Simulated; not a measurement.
# Structural relaxation of twisted h-SiC/h-AlN monolayer on bilayer, 27.80° (78 atoms), part 2 of 2

Wanted: the relaxed structure of twisted h-SiC/h-AlN monolayer on bilayer, 27.80° (78 atoms) and its electronic structure.

Kohn-Sham DFT, PBE+D3(BJ), PAW (set soft_2), plane waves.

The cell: 26 Si, 26 C, 13 Al and 13 N. The Brillouin zone is sampled at Γ only, in a cell whose shortest periodic width is 10 Å.

So far. Step 3 (Relaxation): The relaxation changed the energy by -14.3 meV/atom, and atoms moved by 0.21 Å r.m.s., 0.97 Å at most.

## (4) Structure statistics after relaxation

Bonds before and after, by the cutoffs listed below:

```csv
pair,bonds before,bonds after,mean before (Å),mean after (Å),spread before (Å),spread after (Å)
C-Si,78,78,1.799,1.802,0.013,0.010
Al-N,39,39,1.799,1.809,0.015,0.028
```

Normalised to the volume that the atoms fill. g(r), total and by pair (bins of 0.2 Å):

```csv
r (Å),total,C-C,C-Si,C-Al,C-N,Si-Si,Si-Al
1.70,1.82,0.00,6.15,0.00,0.00,0.00,0.00
1.90,2.51,0.00,6.80,0.00,0.00,0.00,0.00
2.10,0.00,0.00,0.00,0.00,0.00,0.00,0.00
2.30,0.00,0.00,0.00,0.00,0.00,0.00,0.00
2.50,0.00,0.00,0.00,0.00,0.00,0.00,0.00
2.70,0.00,0.00,0.00,0.00,0.00,0.00,0.00
2.90,0.25,0.00,0.58,0.37,0.38,0.00,0.37
3.10,2.88,8.64,0.18,0.00,0.00,8.63,0.00
3.30,0.26,0.00,0.00,0.30,0.29,0.85,0.59
3.50,1.91,3.17,3.67,0.52,0.81,2.44,0.54
3.70,0.73,0.25,1.35,0.92,0.23,0.00,0.08
3.90,0.27,0.00,0.00,0.43,0.64,0.21,0.98
4.10,0.34,0.00,0.00,0.56,0.57,0.00,0.58
4.30,0.65,0.00,2.12,0.52,0.52,0.00,0.18
4.50,0.21,0.00,0.00,0.32,0.47,0.31,0.48
4.70,1.93,1.91,4.81,0.44,0.29,1.50,0.30
4.90,0.29,0.00,0.00,0.54,0.41,0.00,0.81
5.10,0.19,0.00,0.00,0.37,0.38,0.13,0.13
5.30,0.84,2.02,0.00,0.34,0.80,1.79,0.69
5.50,0.91,1.40,0.47,0.43,0.36,3.12,0.43
5.70,0.60,2.13,0.86,0.19,0.10,0.48,0.10
5.90,0.21,0.00,0.00,0.40,0.46,0.18,0.38
6.10,0.41,0.00,1.03,0.59,0.34,0.00,0.38
6.30,1.00,2.17,0.00,0.57,0.49,2.17,0.82
6.50,0.96,0.00,2.08,0.74,0.72,0.00,0.54
6.70,0.28,0.00,0.00,0.53,0.63,0.00,0.68
6.90,0.47,0.00,0.82,0.48,0.61,0.00,0.58
7.10,0.96,1.46,1.50,0.66,0.45,1.54,0.73
```

Bonds by pair of elements; cutoffs follow the first minimum of g(r), held within bounds set by covalent radii, and pairs that aren't listed don't count as bonded (cutoffs were set anew for this text, so counts can differ from the run's own analysis):

```csv
pair A-B,cutoff (Å),bonds,mean length (Å),spread (Å),shortest (Å),B about A,A about B
C-Si,2.23,78,1.80,0.01,1.79,3,3
Si-N,2.22,1,1.90,0,1.90,0.038,0.077
Al-N,2.33,39,1.81,0.028,1.79,3,3
```

How many atoms have how many bonded neighbours:

```csv
element,mean,3,4
Al,3,13,0
C,3,26,0
N,3.08,12,1
Si,3.04,25,1
```

Bond angles, per cent of each kind in bins of 5°:

```csv
angle (°),Si-C-Si,C-Si-C,N-Al-N,Al-N-Al
110–115,0.0,3.9,0.0,7.7
115–120,57.7,53.8,51.3,53.8
120–125,42.3,42.3,48.7,38.5
```

Bond angles (no mean is given where the spread exceeds 20°):

```csv
angle,count,mean (°),spread (°)
Si-C-Si,78,120,0.6
C-Si-C,78,120,1.1
N-Al-N,39,120,1.1
Al-N-Al,39,119,2.2
C-Si-N,3,104,0
```

Bond length by coordination (bonds to H left out):

```csv
element,coordination,atoms,mean bond length (Å)
N,3,12,1.80
N,4,1,1.90
Si,3,25,1.8
Si,4,1,1.86
```

For some of the pairs, g(r) has its first main peak near 3.12 Å (C-C), 1.80 Å (C-Si) and 3.12 Å (Si-Si). With the cutoffs above, all Al atoms have 3, all C atoms have 3, 92 % of N atoms have 3 and 96 % of Si atoms have 3 bonded neighbours. The Si-C-Si angle averages 120° with a spread of 0.6°.

## (5) Single point at the relaxed geometry

One more single point at the end of the walk gives the fuller output and checks the residual forces.

Contents of input.yaml:

```yaml
crystal:
  lattice:
    - [11.2313, 0.0, 0.0]
    - [-5.61565, 9.72659, 0.0]
    - [0.0, 0.0, 18.58]
  atoms:
    - { symbol: Si, position: [0.12757, 0.17929, 0.33296] }
    - { symbol: C, position: [0.17936, 0.05173, 0.33048] }
    - { symbol: Si, position: [0.2059, 0.48847, 0.33637] }
    - { symbol: C, position: [0.25629, 0.359, 0.33591] }
    [... 68 atom lines left out ...]
    - { symbol: Al, position: [0.19926, 0.71594, 0.65024] }
    - { symbol: "N", position: [0.2569, 0.89393, 0.66818] }
    - { symbol: Al, position: [0.97331, 0.40899, 0.66994] }
    - { symbol: "N", position: [0.02633, 0.58876, 0.67151] }
    - { symbol: Al, position: [0.89867, 0.64142, 0.66858] }
    - { symbol: "N", position: [0.94773, 0.82057, 0.67041] }
kpoints:
  mp_grid: { grid: [1, 1, 1] }
hamiltonian:
  xc: pbe
  dispersion: d3bj
scf:
  occupations: { method: fixed }
output:
  forces: true
  populations: true
  dos:
    method: { smearing: { sigma: 0.15 } }
    de: 0.1
    projected:
      site_lists:
        Al: [Al]
        C: [C]
        "N": ["N"]
        Si: [Si]
        layer_1: [0, 1, 2, 3, 4, 5, 6, 7, 8, 9, 10, 11, 12, 13, 14, 15, 16, 17, 18, 19, 20, 21, 22, 23, 24, 25]
        layer_2: [26, 27, 28, 29, 30, 31, 32, 33, 34, 35, 36, 37, 38, 39, 40, 41, 42, 43, 44, 45, 46, 47, 48, 49, 50, 51]
        layer_3: [52, 53, 54, 55, 56, 57, 58, 59, 60, 61, 62, 63, 64, 65, 66, 67, 68, 69, 70, 71, 72, 73, 74, 75, 76, 77]
  eigenvalues: true
  write_density: true
  write_potential: true
  volumetric_format: npy
```

Run with:

```
> dft run input.yaml --threads 4 --pin off --max-ram 8192MiB --backend cpu --events-out ev --progress --plain --runs-dir out
```

Numbers of over 12 decimals in the logs are rounded to 6 here.

Output:

```text
[...]
Crystal: 78 atoms, lattice volume = 2029.721 Å³
Basis set: ecut = 420 eV, 39681 PW (Γ), exchange–correlation on 160×160×250 points (8 copies of the dense FFT grid, shifted against one another)
Bands: 234, of which v1, the nominal top of the filled ones, is band 156 counted from 1 (155 counted from 0)
Symmetry: 1 space group operations
[...]
k-points: 1
[...]
SCF iter   1: F=—  HF=-35057.223730 eV  |F-HF|=—  |Δ(HF+E_count)|=         —  Δρ=2.66e-3  dr2=3.04e-1  ethr=1.77e-3  ⟨swp⟩=6.0  Hψ=1051  notcnv=0  defer=73
[...]
SCF iter   9: F=-35057.197200 eV  HF=-35057.197200 eV  |F-HF|=1.37e-9  |Δ(HF+E_count)|=   8.58e-8  Δρ=1.12e-6  dr2=3.00e-8  ethr=3.21e-11  ⟨swp⟩=36.0  Hψ=3029  notcnv=0
SCF 1 converged in 9 iterations: F = -35057.197200 eV  dr2 = 3.00e-8
[...]
WARN: The output density's exchange-correlation potential varies sharply where the density is thin. Do not read a vacuum level from v_tot or v_xc, or from such a field of the output density. On a cell that repeats whose density bears no net charge and no dipole along the vacuum's axis use v_es (v_loc + v_h of the components); [...]
SCF converged after 9 iterations
Free energy (F): -35057.197200 eV
[...]
Internal energy: -35057.197200 eV  (E = F + TS)
E sigma→0 (E₀):  -35057.197200 eV
Fermi energy:    0.662375 eV
[...]
--- Forces (eV/Å), atoms counted from 1 ---
  atom   1  Si     0.00182189     0.00197849    -0.00122877
  atom   2  C     -0.00024063    -0.00042434     0.00423638
  atom   3  Si     0.00025285     0.00049153    -0.00256404
  atom   4  C     -0.00025839    -0.00130038    -0.00217637
  atom   5  Si     0.00258106    -0.00169889    -0.00223619
  atom   6  C     -0.00200315     0.00107748    -0.00753085
  atom   7  Si    -0.00184833    -0.00449181    -0.00362847
  atom   8  C     -0.00054921     0.00156229     0.00297271
  atom   9  Si    -0.00136582     0.00041715     0.00036329
  atom  10  C      0.00388533     0.00439135     0.00305329
  atom  11  Si    -0.00043709     0.00089450    -0.00260314
  atom  12  C      0.00239841    -0.00320249     0.00315847
  atom  13  Si     0.00305215    -0.00566796     0.00088211
  atom  14  C     -0.00367202     0.00165031    -0.00327384
[...]
atom  77  Al     0.00130224    -0.00519335    -0.01576704
  atom  78  N     -0.00496189    -0.00260726     0.00932768
  max |Σ_I F_I| component: 1.79e-4 eV/Å
--- Band table (eV) ---
[...]
--- Löwdin populations: 78 sites ---
  site symbol       q [e]
     0     Si      2.8921
     1      C      4.9754
     2     Si      2.8827
[...]
77      N      6.0813
  spilling = 0.011508 (of n_electrons = 312.000000)
```

Elapsed: 23 s, on 4 threads of Arm Neoverse V1, shared host; peak memory 1.9 GiB.

The program notes that the exchange-correlation potential is rough where the density is thin.

The run gave:

* free energy: -35057.1972 eV
* free energy per atom: -449.4512 eV/atom
* SCF cycles: 9
* r.m.s. force component: 0.00617 eV/Å
* longest force: 0.02529 eV/Å
* Fermi energy: 0.6624 eV
* gap (highest filled to lowest empty level): 1.953 eV
* spilling of the projection: 0.01151

Löwdin charges by element and coordination (they lack the spilled electrons, 0.046 e an atom on average):

```csv
element,coordination,atoms,mean charge (e),spread,least,most
Al,all,13,1.15,0.0066,1.14,1.16
C,all,26,-0.988,0.0125,-1.01,-0.972
N,all,13,-1.08,0.0198,-1.09,-1.01
N,3,12,-1.08,0.0049,-1.09,-1.07
N,4,1,-1.01,0,-1.01,-1.01
Si,all,26,1.09,0.0281,1.05,1.16
Si,3,25,1.08,0.025,1.05,1.12
Si,4,1,1.16,0,1.16,1.16
```

By region:

```csv
region,atoms,mean length of the force (eV/Å)
layer 1,26,0.005
layer 2,26,0.007
layer 3,26,0.016
```

Density of states as counts of states in windows of 1 eV (from the Fermi level), total and the larger projections:

```csv
from (eV),to (eV),total,layer 1,C p,layer 2,layer 3,Si p,N p
-10,-9,0.0,0.0,0.0,0.0,0.0,0.0,0.0
-9,-8,10.6,9.7,5.5,0.9,0.0,1.4,0.0
-8,-7,13.4,2.3,6.7,10.7,0.3,1.7,0.2
-7,-6,0.0,0.0,0.0,0.0,0.0,0.0,0.0
-6,-5,25.0,12.5,9.8,5.8,6.5,4.0,4.4
-5,-4,40.1,14.6,17.3,16.0,9.2,9.8,6.2
-4,-3,36.7,15.6,15.7,9.5,11.2,8.6,8.2
-3,-2,34.8,5.4,12.6,12.8,16.3,5.2,12.1
-2,-1,40.9,11.5,15.7,9.3,19.4,4.9,16.6
-1,0,30.6,4.7,13.1,11.5,13.5,3.1,12.1
0,1,1.8,0.2,0.9,0.8,0.7,0.1,0.7
1,2,6.2,4.4,1.2,1.1,0.3,4.2,0.1
2,3,13.8,6.2,2.1,4.6,1.8,7.9,0.2
3,4,20.2,7.6,3.1,6.6,2.0,7.0,0.4
4,5,42.9,17.6,6.9,8.4,8.1,9.3,1.2
```

With fixed occupations the program's Fermi level is the highest filled level; weight inside the gap is the broadening of levels at its edges.

Between -16 and -10 eV lie 78 more states.

The levels nearest the highest filled one (over half full), pooled over k-points and spins:

```csv
level less the highest filled one (eV),occupation
-0.476,2
-0.222,2
-0.221,2
-0.0805,2
-0.0797,2
0,2
1.95,0
1.95,0
2.00,0
2.01,0
2.01,0
2.12,0
```

Planar average of the electrostatic potential energy along the normal, with the Fermi level as zero, after a running mean with a triangular window 4 Å wide at its base:

```csv
height (Å),potential energy (eV)
0.0,4.93
0.6,4.90
1.0,4.88
1.6,4.84
2.1,4.81
2.7,4.76
3.1,4.67
3.7,4.20
4.2,3.00
4.8,-0.20
5.2,-3.15
5.8,-6.61
6.4,-7.49
6.8,-6.18
7.4,-4.58
7.9,-4.38
8.5,-5.53
8.9,-6.84
9.5,-6.50
10.0,-4.65
10.6,-2.32
11.0,-1.56
11.6,-2.21
12.0,-3.20
12.6,-3.23
13.2,-1.18
13.7,0.87
14.3,3.29
14.7,4.43
15.3,4.97
15.8,5.04
16.4,5.04
16.8,5.02
17.4,4.99
17.8,4.97
18.4,4.94
```

Electrostatic potential energy in the cb plane at fractional x = 0.199, with atoms of C and Si and N and Al within 0.2 Å of it. With pseudopotentials it is smooth inside the atoms' cores, unlike the true potential.

Ten even steps from '0' (-28 eV) to '9' (6 eV), each cell a mean:
```
99999999999998889999745799975446899999999999
99999999999999889999500699986568999999999999
99999999999999889999500699996359999999999999
99999999999998888999756899997369999999999999
99999999999997667898766899876689999999999999
99999999999986436898767898744458999999999999
99999999999987557899877898536647999999999999
99999999999998778999853798635447999999999999
99999999999999889999710489865578999999999999
99999999999998888999854689988889999999999999
99999999999986335899988899999999999999999999
99999999999971001689999999987789999999999999
99999999999861000689999999875679999999999999
99999999999984114799888899865579999999999999
99999999999997657998645789887789999999999999
99999999999997337997200589998899999999999999
99999999999997447997301689999999999999999999
99999999999986447898756899999999999999999999
99999999999975115899888999999889999999999999
99999999999986336899888999996238999999999999
99999999999997668998645799992007999999999999
99999999999994017997200379995138999999999999
99999999999982006986000179998678999999999999
99999999999996238997300489985457899999999999
```
Columns run along c (18.6 Å; values clipped at the 3rd and 97th percentile), rows up along b (11.2 Å). Atoms in or near the plane, at fractional coordinates: C at (0.33, 0.05), Si at (0.34, 0.49), Si at (0.49, 0.05), N at (0.67, 0.13), Al at (0.65, 0.72).

Valence density in the cb plane at fractional x = 0.199, with atoms of C and Si and N and Al within 0.2 Å of it. It is the smooth field of the valence electrons, not physical close to the nuclei.

Values in e/Å³, 13 rows by 16 columns, each cell a mean:
```
0.0 0.0 0.0 0.0 0.1 0.2 0.1 0.8 0.7 0.1 0.4 0.2 0.0 0.0 0.0 0.0
0.0 0.0 0.0 0.0 0.1 0.2 0.1 0.9 0.7 0.1 1.1 0.5 0.0 0.0 0.0 0.0
0.0 0.0 0.0 0.0 0.2 0.6 0.2 0.3 0.3 0.1 0.5 0.2 0.0 0.0 0.0 0.0
0.0 0.0 0.0 0.0 0.1 0.4 0.1 0.3 0.3 0.1 0.1 0.1 0.0 0.0 0.0 0.0
0.0 0.0 0.0 0.0 0.1 0.2 0.1 0.6 1.0 0.1 0.1 0.1 0.0 0.0 0.0 0.0
0.0 0.0 0.0 0.0 0.1 0.3 0.1 0.3 0.4 0.1 0.1 0.0 0.0 0.0 0.0 0.0
0.0 0.0 0.0 0.0 0.1 0.2 0.1 0.1 0.1 0.1 0.2 0.1 0.0 0.0 0.0 0.0
0.0 0.0 0.0 0.0 0.2 0.6 0.2 0.2 0.2 0.1 0.5 0.2 0.0 0.0 0.0 0.0
0.0 0.0 0.0 0.0 0.2 1.0 0.2 0.4 0.3 0.1 0.2 0.1 0.0 0.0 0.0 0.0
0.0 0.0 0.0 0.0 0.2 0.7 0.2 0.2 0.2 0.0 0.1 0.1 0.0 0.0 0.0 0.0
0.0 0.0 0.0 0.0 0.1 0.4 0.1 0.2 0.2 0.1 1.3 0.6 0.0 0.0 0.0 0.0
0.0 0.0 0.0 0.0 0.3 1.1 0.2 0.3 0.3 0.1 1.7 0.8 0.0 0.0 0.0 0.0
0.0 0.0 0.0 0.0 0.3 1.2 0.2 0.3 0.3 0.1 0.3 0.2 0.0 0.0 0.0 0.0
```
Columns run along c (18.6 Å), rows up along b (11.2 Å). Atoms in or near the plane, at fractional coordinates: C at (0.33, 0.05), Si at (0.34, 0.49), Si at (0.49, 0.05), N at (0.67, 0.13), Al at (0.65, 0.72).

Mean Löwdin charges: Al +1.15, C -0.99, N -1.08, Si +1.09 e (they miss 1.2 % of the electrons, so they add up to more than the cell's charge). The potential slopes across the vacuum by 0.054 eV/Å: the slab bears a dipole, and with periodic images along the normal there is no flat vacuum level to read.

A closer look about N68, which has 4 bonded neighbours where the commonest count for N is 3: 14 atoms, nearest first, numbered in the order of the input, with positions taken from that point.

```csv
atom,x,y,z,distance (Å),bonds,Löwdin charge (e)
N68,0.00,0.00,0.00,0.00,4,-1.01
Si29,0.00,0.00,-1.90,1.90,4,1.16
Al73,-1.78,0.48,0.46,1.90,3,1.14
Al65,1.31,1.30,0.46,1.90,3,1.14
Al67,0.47,-1.79,0.46,1.90,3,1.14
C30,1.28,-1.26,-2.33,2.94,3,-1.01
C50,-1.73,-0.48,-2.33,2.94,3,-1.01
C32,0.45,1.74,-2.33,2.94,3,-1.01
N74,-2.14,2.21,0.79,3.17,3,-1.07
N70,-0.85,-2.96,0.79,3.18,3,-1.07
N60,2.98,0.74,0.79,3.18,3,-1.07
N66,0.85,2.98,0.85,3.22,3,-1.08
N76,-3.01,-0.76,0.85,3.22,3,-1.09
N62,2.16,-2.23,0.85,3.22,3,-1.09
```

The column of bonds counts only the pairs C-Si within 2.23 Å, Si-N within 2.22 Å, Al-N within 2.33 Å; other neighbours, such as metal atoms beside each other in a compound, aren't counted, and periodic images can show an atom twice.

## (6) With basis.ecutrho_ratio = 12

Changed here: basis.ecutrho_ratio = 12.

input.yaml, as its differences from that of step 5:

```diff
@@ -6,3 +6,3 @@
   atoms:
-    [... the 78 atom lines of step 5 ...]
+    [... the 78 atom lines of step 2 ...]
 kpoints:
@@ -30,4 +30,3 @@
   eigenvalues: true
-  write_density: true
-  write_potential: true
-  volumetric_format: npy
+basis:
+  ecutrho_ratio: 12
```

Output:

```text
[...]
Crystal: 78 atoms, lattice volume = 2029.721 Å³
Basis set: ecut = 420 eV, 39681 PW (Γ), exchange–correlation on 270×270×432 points (8 copies of the dense FFT grid, shifted against one another)
Bands: 234, of which v1, the nominal top of the filled ones, is band 156 counted from 1 (155 counted from 0)
Symmetry: 1 space group operations
[...]
k-points: 1
[...]
SCF iter   1: F=—  HF=-35056.096901 eV  |F-HF|=—  |Δ(HF+E_count)|=         —  Δρ=2.47e-3  dr2=2.08e-1  ethr=1.77e-3  ⟨swp⟩=6.0  Hψ=1020  notcnv=0  defer=73
[...]
SCF iter   9: F=-35056.082995 eV  HF=-35056.082995 eV  |F-HF|=8.37e-10  |Δ(HF+E_count)|=   7.20e-8  Δρ=6.28e-7  dr2=1.08e-8  ethr=3.21e-11  ⟨swp⟩=26.0  Hψ=2254  notcnv=0
SCF 1 converged in 9 iterations: F = -35056.082995 eV  dr2 = 1.08e-8
[...]
SCF converged after 9 iterations
Free energy (F): -35056.082995 eV
[...]
Internal energy: -35056.082995 eV  (E = F + TS)
E sigma→0 (E₀):  -35056.082995 eV
Fermi energy:    0.603883 eV
[...]
--- Forces (eV/Å), atoms counted from 1 ---
  atom   1  Si    -0.35598355    -0.07440643     0.11615362
  atom   2  C      0.24761454    -0.07643215    -0.02184723
  atom   3  Si    -0.04783486    -0.51650456     0.12445209
  atom   4  C     -0.17822967     0.37340550    -0.07523649
  atom   5  Si    -0.28393502    -0.04404622     0.08020222
  atom   6  C      0.23616184     0.44526201    -0.01246380
  atom   7  Si    -0.39079833     0.63887647     0.05350766
  atom   8  C      1.04612145    -0.39848495     0.00947344
  atom   9  Si    -0.22533347    -0.46785842     0.23223628
  atom  10  C      0.06270892    -0.41165102    -0.00290000
  atom  11  Si    -0.37489779     0.06733423     0.15947906
  atom  12  C      0.36375836     0.38463769    -0.13682419
  atom  13  Si    -0.53702407    -0.07170741     0.22071017
  atom  14  C     -0.56613238    -0.38311324    -0.13791533
[...]
atom  77  Al    -0.82969161     0.39239976    -0.22738626
  atom  78  N     -0.06777086    -0.42375090     0.07597386
  max |Σ_I F_I| component: 2.53e-4 eV/Å
--- Band table (eV) ---
[...]
--- Löwdin populations: 78 sites ---
  site symbol       q [e]
     0     Si      2.8893
     1      C      4.9884
     2     Si      2.8935
[...]
77      N      6.0891
  spilling = 0.011364 (of n_electrons = 312.000000)
```

Wall time 30 s (4 threads); peak memory 4.5 GiB; 1.9 min of CPU time.

Geometry and reference: those of the single point at the start.

Forces differ from those of the single point at the start by 0.005 meV/Å r.m.s., 0.0015 % of their size. It took 1.4 times the reference's time (shared host, so rough).

## (7) Summary of results

| Quantity | Value |
| --- | --- |
| energy change in the relaxation | -14.29 meV/atom |
| r.m.s. displacement | 0.213 Å |
| largest displacement | 0.971 Å |
| free energy per atom | -449.4512 eV/atom |
| r.m.s. force component | 0.00617 eV/Å |
| gap (highest filled to lowest empty level) | 1.953 eV |
| wall time of the 4 DFT runs | 3.1 min |

What this shows: Relaxation lowers the energy by 14.3 meV/atom and moves atoms by 0.21 Å r.m.s.; the r.m.s. force component goes from 0.32 to 0.0062 eV/Å, and the gap from 2.08 to 1.95 eV. By the final cutoffs 0 of 117 bonded pairs parted and 1 joined. From the first step to the last the energy fell by 1.114 eV, and the largest move was 0.97 Å (N68). The Al-N bonds change most in mean length: from 1.799 Å (spread 0.015) to 1.809 Å (spread 0.028). With the cutoffs above, all Al atoms have 3, all C atoms have 3, 92 % of N atoms have 3 and 96 % of Si atoms have 3 bonded neighbours. The highest filled and lowest empty levels differ by 1.95 eV at Γ alone; the mesh holds the band edges only if they fold onto it, so the gap at this level can be narrower or closed, while semilocal functionals tend to narrow gaps against experiment.

What to keep in mind: The slab bears a dipole and has periodic images along its normal, so a spurious field crosses the vacuum.

[Logs are printed without paths, hosts, clocks, repeated set-up lines and the standing remarks that a program may print on its own settings, such as how far it seeks lower states.]

[Hosts, paths, dates, database ids (printed as entryN), source tags and the programs' standing remarks are cut or masked in the printed files.]
